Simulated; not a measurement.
Records of electronic-structure calculations.

```cif
data_mgbe2te2s
_symmetry_space_group_name_H-M 'Imm2'
_symmetry_Int_Tables_number 44
_cell_length_a 3.9067
_cell_length_b 3.9904
_cell_length_c 17.1377
_cell_angle_alpha 90.000
_cell_angle_beta 90.000
_cell_angle_gamma 90.000
_cell_volume 267.16
loop_
_atom_site_label
_atom_site_type_symbol
_atom_site_symmetry_multiplicity
_atom_site_Wyckoff_symbol
_atom_site_fract_x
_atom_site_fract_y
_atom_site_fract_z
_atom_site_occupancy
Be1 Be 2 a 0.00000 0.00000 0.33892 1
Be2 Be 2 a 0.50000 0.50000 0.17440 1
Mg1 Mg 2 a 0.50000 0.50000 0.48367 1
S1 S 2 b 0.50000 0.00000 0.40057 1
Te1 Te 2 b 0.00000 0.50000 0.25754 1
Te2 Te 2 b 0.50000 0.00000 0.09490 1
_calc_subject '(MgS)1(BeTe)2 [001] superlattice, started as zinc blende: the cell at rest'
_calc_method 'DFT PBEsol, scalar-relativistic, plane waves, PAW'
_calc_program 'unnamed code'
_calc_settings_of_one_run 'cutoff 420 eV, 8×8×8 k-mesh, fixed occupations'
_calc_cost '4 runs, 1.9 min in all on 8 threads of Arm Neoverse N1, shared host (the runs of this entry)'
_calc_notes 'The structure was built from a prototype and need not be the compound’s stable phase. Spin-orbit coupling is left out, which can matter for the heavy elements here. The starting cell was built on a prototype and not taken from a measurement, so the phase need not exist.'
_calc_space_group_after_relaxation_within_0p01_a 'Imm2'
_calc_lattice_constant_a '3.907 Å'
_calc_lattice_constant_b '3.990 Å'
_calc_lattice_constant_c '17.138 Å'
_calc_volume_per_atom '22.3 Å³'
_calc_gap_on_the_k_mesh '1.42 eV'
```

[Logs are printed without paths, hosts, clocks, repeated set-up lines and the standing remarks that a program may print on its own settings, such as how far it seeks lower states.]

[Hosts, paths, dates, database ids (printed as entryN), source tags and the programs' standing remarks are cut or masked in the printed files.]
